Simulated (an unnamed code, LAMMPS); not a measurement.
# Glassy 76SiO2-9BaO-7SrO-4Li2O-4ZrO2 (mol %) (128 atoms) in motion, part 2 of 2

How do the atoms of glassy 76SiO2-9BaO-7SrO-4Li2O-4ZrO2 (mol %) (128 atoms) move, and what local order do they keep?

unnamed code; Kohn-Sham DFT, LDA, PAW (set soft_2), plane waves.

The cell: 34 Si, 4 Ba, 3 Sr, 4 Li, 2 Zr and 81 O. The quench rate of 100 K/ps is many orders above laboratory rates. The starting topology of bonds comes from the classical model. Only the Γ point is sampled, in a cell whose shortest periodic width is 12 Å. The levels lack spin–orbit coupling.

So far. Step 3 (Dynamics at 400 K): Over the second half of 103 fs the temperature averages 396 K with swings of 19 K r.m.s. The conserved energy stays within 0.050 meV/atom, peak to peak. From first frame to last Li has the largest mean square displacement, 0.18 Å² at the end; the farthest move is 0.70 Å. The run spans 0.10 ps, too short for its means to be equilibrium values.

## Step 4: Structure statistics late in the run

The g(r) is a mean over the second half; what follows it is taken at the last frame.

Density 2.98 g/cm³, 14.24 Å³ an atom.

Mean of 14 frames. g(r), total and by pair (bins of 0.2 Å):

| r (Å) | total | O-O | O-Si | O-Ba | O-Li | O-Sr | O-Zr |
| --- | --- | --- | --- | --- | --- | --- | --- |
| 1.50 | 1.41 | 0.00 | 4.18 | 0.00 | 0.00 | 0.00 | 0.00 |
| 1.70 | 3.19 | 0.00 | 9.32 | 0.00 | 1.57 | 0.00 | 0.00 |
| 1.90 | 0.26 | 0.00 | 0.06 | 0.00 | 3.29 | 0.00 | 5.34 |
| 2.10 | 0.16 | 0.00 | 0.00 | 0.00 | 1.46 | 0.09 | 5.06 |
| 2.30 | 0.09 | 0.03 | 0.00 | 0.09 | 0.43 | 1.48 | 0.49 |
| 2.50 | 1.12 | 2.31 | 0.00 | 1.67 | 0.66 | 3.21 | 0.05 |
| 2.70 | 1.72 | 3.89 | 0.03 | 1.55 | 0.51 | 1.35 | 0.00 |
| 2.90 | 0.70 | 0.92 | 0.03 | 2.17 | 0.45 | 0.81 | 0.00 |
| 3.10 | 0.80 | 0.49 | 0.20 | 1.36 | 1.86 | 0.81 | 0.00 |
| 3.30 | 0.68 | 0.56 | 0.69 | 1.22 | 0.87 | 1.27 | 0.00 |
| 3.50 | 0.98 | 0.77 | 1.12 | 0.86 | 1.24 | 0.63 | 0.30 |
| 3.70 | 0.95 | 0.82 | 1.21 | 0.70 | 1.00 | 0.61 | 0.81 |
| 3.90 | 1.06 | 0.76 | 1.71 | 0.41 | 0.73 | 1.21 | 0.50 |
| 4.10 | 1.21 | 0.70 | 2.03 | 0.40 | 0.97 | 0.94 | 1.39 |
| 4.30 | 1.16 | 0.75 | 1.50 | 1.65 | 1.47 | 0.83 | 2.22 |
| 4.50 | 1.00 | 0.95 | 0.84 | 1.09 | 1.18 | 0.69 | 2.73 |
| 4.70 | 1.00 | 1.26 | 0.67 | 0.91 | 0.64 | 1.31 | 0.86 |
| 4.90 | 1.19 | 1.45 | 0.85 | 1.50 | 0.97 | 1.92 | 1.26 |
| 5.10 | 1.07 | 1.38 | 0.68 | 1.40 | 0.97 | 1.28 | 0.93 |
| 5.30 | 0.96 | 1.15 | 0.75 | 1.03 | 1.25 | 0.94 | 0.65 |
| 5.50 | 0.96 | 0.98 | 0.97 | 1.27 | 1.16 | 0.54 | 0.19 |
| 5.70 | 0.89 | 0.83 | 0.94 | 0.94 | 0.85 | 0.76 | 0.52 |
| 5.90 | 0.91 | 0.83 | 1.06 | 0.75 | 0.58 | 0.96 | 1.34 |

Bonds by pair of elements; cutoffs follow the first minimum of g(r), held within bounds set by covalent radii, and pairs that aren't listed don't count as bonded:

| pair A-B | cutoff (Å) | bonds | mean length (Å) | spread (Å) | shortest (Å) | B about A | A about B |
| --- | --- | --- | --- | --- | --- | --- | --- |
| O-Si | 2.16 | 136 | 1.64 | 0.055 | 1.52 | 1.68 | 4 |
| O-Ba | 3.29 | 27 | 2.86 | 0.22 | 2.46 | 0.333 | 6.75 |
| O-Li | 2.38 | 12 | 1.92 | 0.16 | 1.76 | 0.148 | 3 |
| O-Sr | 3.05 | 16 | 2.56 | 0.197 | 2.27 | 0.198 | 5.33 |
| O-Zr | 2.82 | 10 | 2.01 | 0.061 | 1.92 | 0.123 | 5 |

The cutoff for O-Ba falls short of the minimum of g(r), so counts run low and odd coordinations can be artefacts.

How many atoms have how many bonded neighbours:

| element | mean | 2 | 3 | 4 | 5 | 6 | 7 | 8 |
| --- | --- | --- | --- | --- | --- | --- | --- | --- |
| Ba | 6.75 | 0 | 0 | 0 | 0 | 2 | 1 | 1 |
| Li | 3 | 0 | 4 | 0 | 0 | 0 | 0 | 0 |
| O | 2.48 | 46 | 31 | 4 | 0 | 0 | 0 | 0 |
| Si | 4 | 0 | 0 | 34 | 0 | 0 | 0 | 0 |
| Sr | 5.33 | 0 | 0 | 0 | 2 | 1 | 0 | 0 |
| Zr | 5 | 0 | 0 | 0 | 2 | 0 | 0 | 0 |

Bond angles, per cent of each kind in bins of 5°:

| angle (°) | O-Si-O | O-Ba-O | Si-O-Si | Ba-O-Si | O-Sr-O |
| --- | --- | --- | --- | --- | --- |
| 45–50 | 0.0 | 1.3 | 0.0 | 0.0 | 0.0 |
| 50–55 | 0.0 | 7.6 | 0.0 | 0.0 | 0.0 |
| 55–60 | 0.0 | 5.1 | 0.0 | 0.0 | 2.9 |
| 60–65 | 0.0 | 6.3 | 0.0 | 0.0 | 2.9 |
| 65–70 | 0.0 | 2.5 | 0.0 | 0.0 | 0.0 |
| 70–75 | 0.0 | 6.3 | 0.0 | 0.0 | 11.4 |
| 75–80 | 0.0 | 2.5 | 0.0 | 2.6 | 8.6 |
| 80–85 | 0.0 | 5.1 | 0.0 | 5.1 | 2.9 |
| 85–90 | 0.0 | 5.1 | 0.0 | 10.3 | 11.4 |
| 90–95 | 1.0 | 8.9 | 0.0 | 0.0 | 8.6 |
| 95–100 | 6.4 | 3.8 | 0.0 | 12.8 | 8.6 |
| 100–105 | 22.1 | 3.8 | 0.0 | 2.6 | 5.7 |
| 105–110 | 25.0 | 6.3 | 0.0 | 5.1 | 5.7 |
| 110–115 | 24.5 | 2.5 | 1.8 | 7.7 | 5.7 |
| 115–120 | 15.7 | 3.8 | 1.8 | 17.9 | 5.7 |
| 120–125 | 4.9 | 6.3 | 3.6 | 2.6 | 0.0 |
| 125–130 | 0.5 | 5.1 | 19.6 | 7.7 | 0.0 |
| 130–135 | 0.0 | 2.5 | 16.1 | 12.8 | 2.9 |
| 135–140 | 0.0 | 3.8 | 10.7 | 7.7 | 5.7 |
| 140–145 | 0.0 | 1.3 | 12.5 | 5.1 | 0.0 |
| 145–150 | 0.0 | 3.8 | 14.3 | 0.0 | 0.0 |
| 150–155 | 0.0 | 3.8 | 10.7 | 0.0 | 0.0 |
| 155–160 | 0.0 | 1.3 | 3.6 | 0.0 | 5.7 |
| 160–165 | 0.0 | 0.0 | 1.8 | 0.0 | 5.7 |
| 165–170 | 0.0 | 1.3 | 1.8 | 0.0 | 0.0 |
| 170–175 | 0.0 | 0.0 | 1.8 | 0.0 | 0.0 |

Bond angles (no mean is given where the spread exceeds 20°):

| angle | count | mean (°) | spread (°) |
| --- | --- | --- | --- |
| O-Si-O | 204 | 109 | 6.6 |
| O-Ba-O | 79 | - | - |
| Si-O-Si | 56 | 140 | 12.3 |
| Ba-O-Si | 39 | 114 | 18.7 |
| O-Sr-O | 35 | - | - |

Oxygen atoms by the number of network formers (Si, P, Ge, B, Al, As, Ga) bound to them:

| network formers bound to O | O atoms | per cent |
| --- | --- | --- |
| 0 | 1 | 1.2 |
| 1 | 24 | 29.6 |
| 2 | 56 | 69.1 |

Network units: each former by its oxygen neighbours and how many of them bridge to another former:

| former | O neighbours | bridging O | atoms |
| --- | --- | --- | --- |
| Si | 4 | 2 | 3 |
| Si | 4 | 3 | 18 |
| Si | 4 | 4 | 13 |

Bond length by coordination (bonds to H left out):

| element | coordination | atoms | mean bond length (Å) |
| --- | --- | --- | --- |
| Ba | 6 | 2 | 2.91 |
| Ba | 7 | 1 | 2.81 |
| Ba | 8 | 1 | 2.82 |
| O | 2 | 46 | 1.67 |
| O | 3 | 31 | 2.10 |
| O | 4 | 4 | 2.19 |
| Sr | 5 | 2 | 2.55 |
| Sr | 6 | 1 | 2.59 |

Rings of the network by King's shortest-path rule, up to 12 atoms, one path for each pair of neighbours; H, halogens, alkali and alkaline-earth atoms are left out, and the last column divides by all other atoms, bonded or not:

| ring size (atoms) | rings | per network atom |
| --- | --- | --- |
| 6 | 1 | 0.009 |
| 8 | 2 | 0.017 |
| 10 | 16 | 0.137 |
| 12 | 11 | 0.094 |

The O-Si-O angle averages 109° with a spread of 7°. Counting bonds to Si alone, not to Zr, 69 % of the oxygens join two of these atoms and 30 % one; 1 % join none. The commonest Si unit has 4 oxygens, 3 of them shared with other formers (18 of 34 atoms). Rings of 10 atoms are the most common (53 % of those counted); sizes run from 6 to 12, where the search stops.

## Step 5: Single point at the last frame

The last frame is solved once more, with the analyses that the dynamics left out.

input.yaml

```yaml
crystal:
  lattice:
    - [12.21606, 0.0, 0.0]
    - [0.0, 12.21606, 0.0]
    - [0.0, 0.0, 12.21606]
  atoms:
    - { symbol: Si, position: [0.2897, 0.26868, 0.61733] }
    - { symbol: Si, position: [0.21469, 0.65951, 0.7042] }
    - { symbol: Si, position: [0.0231, 0.70791, 0.3687] }
    - { symbol: Si, position: [0.84374, 0.7586, 0.52712] }
    - { symbol: Si, position: [0.44777, 0.71368, 0.68115] }
    - { symbol: Si, position: [0.958, 0.14272, 0.84923] }
    - { symbol: Si, position: [0.83223, 0.44212, 0.28619] }
    - { symbol: Si, position: [0.74118, 0.54946, 0.86255] }
    - { symbol: Si, position: [0.61782, 0.29404, 0.31421] }
    - { symbol: Si, position: [0.6499, 0.13807, 0.13014] }
    - { symbol: Si, position: [0.76422, 0.59798, 0.10276] }
    - { symbol: Si, position: [0.71885, 0.55895, 0.45511] }
    - { symbol: Si, position: [0.15326, 0.43004, 0.76007] }
    - { symbol: Si, position: [0.27483, 0.38427, 0.41087] }
    - { symbol: Si, position: [0.06873, 0.04607, 0.41245] }
    - { symbol: Si, position: [0.08825, 0.33695, 0.97426] }
    - { symbol: Si, position: [0.79248, 0.76719, 0.77545] }
    - { symbol: Si, position: [0.23535, 0.85003, 0.38415] }
    - { symbol: Si, position: [0.49654, 0.50874, 0.82741] }
    - { symbol: Si, position: [0.11741, 0.57005, 0.03903] }
    - { symbol: Si, position: [0.13691, 0.0693, 0.66613] }
    - { symbol: Si, position: [0.4222, 0.38309, 0.18787] }
    - { symbol: Si, position: [0.41027, 0.91564, 0.22217] }
    - { symbol: Si, position: [0.32604, 0.60862, 0.49725] }
    - { symbol: Si, position: [0.81731, 0.99854, 0.44715] }
    - { symbol: Si, position: [0.6683, 0.92867, 0.2468] }
    - { symbol: Si, position: [0.49217, 0.28364, 0.75445] }
    - { symbol: Si, position: [0.04171, 0.74141, 0.85691] }
    - { symbol: Si, position: [0.88686, 0.79567, 0.16845] }
    - { symbol: Si, position: [0.58528, 0.91195, 0.73997] }
    - { symbol: Si, position: [0.03357, 0.95442, 0.01112] }
    - { symbol: Si, position: [0.02911, 0.45781, 0.39031] }
    [... 90 atom lines left out ...]
    - { symbol: O, position: [0.94973, 0.77086, 0.28428] }
    - { symbol: O, position: [0.53912, 0.80952, 0.66878] }
    - { symbol: O, position: [0.82116, 0.53568, 0.37024] }
    - { symbol: O, position: [0.42403, 0.47198, 0.9365] }
    - { symbol: O, position: [0.22099, 0.55033, 0.77588] }
    - { symbol: O, position: [0.40708, 0.51012, 0.14467] }
kpoints:
  mp_grid: { grid: [1, 1, 1] }
hamiltonian:
  xc: lda
scf:
  occupations: { method: fixed }
output:
  forces: true
  stress: true
  populations: true
  dos:
    method: { smearing: { sigma: 0.15 } }
    de: 0.1
    projected: { site_lists: { Ba: [Ba], Li: [Li], O: [O], Si: [Si], Sr: [Sr] } }
  eigenvalues: true
  write_density: true
  write_potential: true
  volumetric_format: npy
  elf: true
```

Command:

```bash
$ dft run input.yaml --threads 4 --pin off --max-ram 8192MiB --backend cpu --events-out ev --progress --plain --runs-dir out
```

Log:

```text
[...]
Crystal: 128 atoms, lattice volume = 1823.029 Å³
Basis set: ecut = 420 eV, 35585 PW (Γ)
Bands: 492, of which v1, the nominal top of the filled ones, is band 364 counted from 1 (363 counted from 0)
Symmetry: 1 space group operations
[...]
k-points: 1
[...]
SCF iter   1: F=—  HF=-108236.122363 eV  |F-HF|=—  |Δ(HF+E_count)|=         —  Δρ=1.33e-2  dr2=3.00e0  ethr=1.77e-3  ⟨swp⟩=4.0  Hψ=1941  notcnv=0  defer=126
[...]
SCF iter  11: F=-108235.263134 eV  HF=-108235.263134 eV  |F-HF|=2.67e-8  |Δ(HF+E_count)|=   5.17e-8  Δρ=1.82e-6  dr2=5.36e-8  ethr=1.37e-11  ⟨swp⟩=9.0  Hψ=2918  notcnv=0
SCF 1 converged in 11 iterations: F = -108235.263134 eV  dr2 = 5.36e-8
[...]
SCF converged after 11 iterations
Free energy (F): -108235.263134 eV
[...]
Internal energy: -108235.263134 eV  (E = F + TS)
E sigma→0 (E₀):  -108235.263134 eV
Fermi energy:    3.760177 eV
[...]
--- Forces (eV/Å), atoms counted from 1 ---
  atom   1  Si     2.00808080     0.61198836    -0.36056746
  atom   2  Si    -0.24447567     1.88415966     0.96083406
  atom   3  Si     0.39288054    -0.60750147     1.25880399
  atom   4  Si    -1.51734121    -0.49037653     0.31386213
  atom   5  Si    -0.42991634     0.59125654     0.55670578
  atom   6  Si     0.85637284     0.90548687     0.53766141
  atom   7  Si    -1.86818303    -2.45600596    -1.02771060
  atom   8  Si    -1.30681810     0.67738616     0.26480468
  atom   9  Si     1.80141466     0.57875045    -0.83955603
  atom  10  Si    -2.11248146    -1.35051129     0.32951092
  atom  11  Si     0.63255527     1.22464967    -1.62291544
  atom  12  Si     1.71023943     1.74671266     1.95874208
  atom  13  Si     0.02918131     0.28246079    -1.09302197
  atom  14  Si     2.22677473    -0.00847859     0.02790299
[...]
atom 127  O     -0.55870464    -0.86663078    -0.28951221
  atom 128  O     -0.09359275    -1.09166501     1.10381926
  max |Σ_I F_I| component: 8.80e-5 eV/Å
--- Stress (GPa, compression-positive) ---
       -6.289147      -0.859524       0.665895
       -0.859524      -2.755636      -0.711494
        0.665895      -0.711494      -3.246050
  P = ⅓ Tr σ = -4.0969 GPa (-40.969 kbar)
--- Band table (eV) ---
[...]
--- Löwdin populations: 128 sites ---
  site symbol       q [e]
     0     Si      2.2790
     1     Si      2.3209
     2     Si      2.2658
[...]
127      O      6.8133
  spilling = 0.013284 (of n_electrons = 728.000000)
```

Wall time 19 s (4 threads of AMD EPYC 9R45, shared host); peak memory 2.7 GiB.

Numbers from this run:

```yaml
free_energy: -108235.2631 eV
free_energy_per_atom: -845.5880 eV/atom
scf_cycles: 11
pressure: -4.097 GPa
r_m_s_force_component: 0.9455 eV/Å
longest_force: 3.505 eV/Å
fermi_energy: 3.76 eV
spacing_of_highest_filled_and_lowest_empty_level: 3.586 eV
spilling_of_the_projection: 0.01328
```

Length of the force by element:

| element | coordination | atoms | mean length of the force (eV/Å) | spread | least | most |
| --- | --- | --- | --- | --- | --- | --- |
| Ba | all | 4 | 0.563 | 0.229 | 0.318 | 0.939 |
| Li | all | 4 | 0.572 | 0.226 | 0.289 | 0.908 |
| O | all | 81 | 1.29 | 0.637 | 0.19 | 3.03 |
| Si | all | 34 | 2.10 | 0.680 | 0.919 | 3.51 |
| Sr | all | 3 | 0.701 | 0.0756 | 0.628 | 0.805 |
| Zr | all | 2 | 1.56 | 0.417 | 1.14 | 1.97 |

Löwdin charges by element (they lack the spilled electrons, 0.076 e an atom on average):

| element | coordination | atoms | mean charge (e) | spread | least | most |
| --- | --- | --- | --- | --- | --- | --- |
| Ba | all | 4 | 1.85 | 0.0137 | 1.84 | 1.87 |
| Li | all | 4 | 0.780 | 0.0104 | 0.764 | 0.792 |
| O | all | 81 | -0.812 | 0.0885 | -1.03 | -0.614 |
| Si | all | 34 | 1.67 | 0.0404 | 1.58 | 1.73 |
| Sr | all | 3 | 1.79 | 0.0058 | 1.78 | 1.80 |
| Zr | all | 2 | 1.46 | 0.0244 | 1.43 | 1.48 |

States in the cell by windows of 1 eV, zero at the Fermi level; the larger projections on atomic orbitals stand beside the total:

| from (eV) | to (eV) | total | O p | Si p | Ba p |
| --- | --- | --- | --- | --- | --- |
| -14 | -13 | 0.5 | 0.0 | 0.0 | 0.0 |
| -13 | -12 | 0.0 | 0.0 | 0.0 | 0.0 |
| -12 | -11 | 13.7 | 0.6 | 0.1 | 12.8 |
| -11 | -10 | 12.4 | 2.1 | 0.2 | 9.3 |
| -10 | -9 | 16.1 | 10.4 | 0.9 | 0.3 |
| -9 | -8 | 18.1 | 12.2 | 1.5 | 0.1 |
| -8 | -7 | 24.0 | 17.1 | 3.3 | 0.1 |
| -7 | -6 | 39.6 | 30.0 | 7.7 | 0.1 |
| -6 | -5 | 28.7 | 21.8 | 4.4 | 0.1 |
| -5 | -4 | 61.2 | 49.7 | 5.5 | 0.1 |
| -4 | -3 | 84.6 | 74.2 | 4.0 | 0.2 |
| -3 | -2 | 98.1 | 90.1 | 2.6 | 0.2 |
| -2 | -1 | 78.6 | 73.8 | 1.5 | 0.2 |
| -1 | 0 | 33.4 | 31.7 | 0.6 | 0.1 |
| 0 | 1 | 1.4 | 1.3 | 0.1 | 0.0 |
| 1 | 3 | 0.0 | 0.0 | 0.0 | 0.0 |
| 3 | 4 | 2.0 | 0.0 | 0.0 | 0.0 |
| 4 | 5 | 13.4 | 1.2 | 1.3 | 0.0 |

With fixed occupations the program's Fermi level is the highest filled level; weight inside the gap is the broadening of levels at its edges.

Between -26 and -14 eV lie 194 more states.

Not all projections were asked for or kept, so they needn't add up to the total.

The levels nearest the highest filled one (over half full), pooled over k-points and spins:

| level less the highest filled one (eV) | occupation |
| --- | --- |
| -0.498 | 2 |
| -0.450 | 2 |
| -0.386 | 2 |
| -0.215 | 2 |
| -0.177 | 2 |
| 0 | 2 |
| 3.59 | 0 |
| 4.30 | 0 |
| 4.67 | 0 |
| 4.75 | 0 |
| 4.77 | 0 |
| 4.83 | 0 |

ELF in the ac plane at fractional y = 0.154, with atoms of Si and Sr and Li and Zr and O within 0.2 Å of it. It is the smooth field of the valence electrons, not physical close to the nuclei.

Ten even steps from '0' (0.00) to '9' (0.88), each cell a mean:
```
0000049616888841368997200000000011
2100001014654322212442000000001122
2210000001110124310000000024553112
3555310000000123310001000379888311
8899730000000001100134300389789624
9669720010000010001244312247887327
9888513564102553100122158863343115
5664258898403787300000286377100002
0111389579612687300000288785100000
0111158898511232000000024433210000
2332014654100012331000013688741000
1221000000000268985100026899851000
0111000000101699996200003577520000
2456531000001699985100000122100000
5888874100000268752000000000000001
6965885100000001100233200000000001
3788962122000110015898741000002221
4246413799610120038978961000158997
9511039857950010027988851110179878
9710049736960000003677524563169758
8400016898620000001331138887338999
3001110222122111246884159999512676
0012210015787642588798337888510000
0001037517989852698688312443100000
```
Columns run along a (12.2 Å), rows up along c (12.2 Å). Atoms in or near the plane, at fractional coordinates: Si at (0.96, 0.85), Si at (0.65, 0.13), Sr at (0.25, 0.19), Li at (0.19, 0.99), Zr at (0.74, 0.67), O at (0.56, 0.03), O at (0.09, 0.34), O at (0.05, 0.76), O at (0.22, 0.64).

Electrostatic potential energy in the ac plane at fractional y = 0.154, with atoms of Si and Sr and Li and Zr and O within 0.2 Å of it. With pseudopotentials it is smooth inside the atoms' cores, unlike the true potential.

Values in eV, 13 rows by 16 columns, each cell a mean:
```
  6   7  -3  -7   6   0  -9 -16   1   3   8   8   8   8   6   3
-11   7   8   8   9  10   8   7   9  10   9   8   8   1 -15 -39
-21  -9   9   9  10  10  10   9   9  10   8   5  -3 -32 -13 -27
-14 -15   5   6   9  10  10   9   9   9   0 -29 -27  -1   8   8
 10   5  -2 -34 -10   8   8   9   9   8  -4 -39 -36   0   9  10
 10   9   8   0   5   7   6   4   6   7   6   1  -2   7  10  10
 10   9  10  10   9   6  -3 -18  -7   6   9  10   6   9  10  10
  7  -1   8  10   9   6  -3 -16  -7   6   9  10  10  10  10  10
 -1 -36  -2   8   6   7   6   5   6   6   8   9   9   8   7   7
  0   4   4 -16 -19   2   9  10   8 -27 -10   8   8   4  -9 -15
-11   5  -2 -41 -43  -4   8  10   8 -10 -25  -5   6   2 -25 -34
  2   7   5  -6  -6   5   7   6   5 -15 -40 -19 -11   6  -3  -8
  8   8  -3  -9   3 -13 -13 -20 -21 -31   0   5   7   9   8   7
```
Columns run along a (12.2 Å; values clipped at the 3rd and 97th percentile), rows up along c (12.2 Å). Atoms in or near the plane, at fractional coordinates: Si at (0.96, 0.85), Si at (0.65, 0.13), Sr at (0.25, 0.19), Li at (0.19, 0.99), Zr at (0.74, 0.67), O at (0.56, 0.03), O at (0.09, 0.34), O at (0.05, 0.76), O at (0.22, 0.64).

Mean Löwdin charges: Ba +1.85, Li +0.78, O -0.81, Si +1.67, Sr +1.79, Zr +1.46 e (they miss 1.3 % of the electrons, so they add up to more than the cell's charge).

Local excerpt of 14 atoms (numbers count through the whole input) about Si16, which bears the longest force; x, y, z are measured from there.

| atom | x | y | z | distance (Å) | bonds | Löwdin charge (e) | Fx | Fy | Fz (eV/Å) |
| --- | --- | --- | --- | --- | --- | --- | --- | --- | --- |
| Si16 | 0.00 | 0.00 | 0.00 | 0.00 | 4 | 1.65 | -2.15 | -0.27 | -2.75 |
| O121 | 0.51 | -1.00 | 1.04 | 1.53 | 4 | -1.01 | 0.95 | -1.65 | 2.36 |
| O117 | -0.47 | 1.41 | 0.54 | 1.58 | 2 | -0.77 | -0.06 | 1.03 | 0.95 |
| O105 | 0.95 | 0.19 | -1.31 | 1.63 | 2 | -0.76 | -0.07 | 0.20 | 0.16 |
| O78 | -1.45 | -0.89 | -0.59 | 1.81 | 3 | -0.83 | 0.34 | -0.87 | -0.64 |
| Li45 | 1.22 | -2.42 | 0.24 | 2.72 | 3 | 0.76 | -0.07 | -0.35 | -0.84 |
| Si13 | 0.79 | 1.14 | -2.62 | 2.96 | 4 | 1.69 | 0.03 | 0.28 | -1.09 |
| Si20 | 0.36 | 2.85 | 0.79 | 2.98 | 4 | 1.62 | -0.32 | 1.43 | 0.29 |
| O79 | 1.91 | 2.48 | 0.35 | 3.14 | 2 | -0.77 | -0.68 | 0.47 | 0.77 |
| Si6 | -1.59 | -2.37 | -1.53 | 3.24 | 4 | 1.63 | 0.86 | 0.91 | 0.54 |
| O82 | -0.74 | 1.24 | -3.11 | 3.43 | 2 | -0.73 | 2.63 | 0.34 | 1.29 |
| O111 | -0.41 | -2.34 | -2.66 | 3.57 | 2 | -0.76 | 0.06 | -1.53 | -0.24 |
| Ba36 | -1.74 | -1.78 | 2.67 | 3.65 | 6 | 1.86 | 0.32 | -0.10 | 0.36 |
| O87 | -0.23 | 3.65 | -0.57 | 3.70 | 2 | -0.77 | 0.04 | 0.06 | 0.58 |

The column of bonds counts only the pairs O-Si within 2.16 Å, O-Ba within 3.29 Å, O-Li within 2.38 Å, O-Sr within 3.05 Å, O-Zr within 2.82 Å; other neighbours, such as metal atoms beside each other in a compound, aren't counted, and periodic images can show an atom twice.

## Step 6: What came out

| Quantity | Value |
| --- | --- |
| mean temperature, second half | 396.3 K |
| temperature swing, second half | 19.23 K |
| slope of the conserved energy against time, by least squares | 0.0008 meV/atom/ps |
| free energy per atom | -845.5880 eV/atom |
| pressure | -4.097 GPa |
| r.m.s. force component | 0.9455 eV/Å |
| gap (highest filled to lowest empty level) | 3.586 eV |
| wall time of the 2 DFT runs | 8.7 min |

What this shows: Over the second half of 103 fs the temperature averages 396 K with swings of 19 K r.m.s. The conserved energy stays within 0.050 meV/atom, peak to peak. The run spans 0.10 ps, too short for its means to be equilibrium values. Counting bonds to Si alone, not to Zr, 69 % of the oxygens join two of these atoms and 30 % one; 1 % join none. Between filled and empty levels lie 3.59 eV (at Γ alone); a local or semilocal functional tends to put such gaps too low. In a disordered cell it changes from sample to sample, and tail or defect levels can set it.

**Limits.** The stress is far from hydrostatic: its diagonal is -6.3, -2.8, -3.2 GPa, compression counted positive. The pressure of -4.1 GPa is that of one thermal frame at a volume set beforehand, without the kinetic term.

[Logs are printed without paths, hosts, clocks, repeated set-up lines and the standing remarks that a program may print on its own settings, such as how far it seeks lower states.]

[Hosts, paths, dates, database ids (printed as entryN), source tags and the programs' standing remarks are cut or masked in the printed files.]
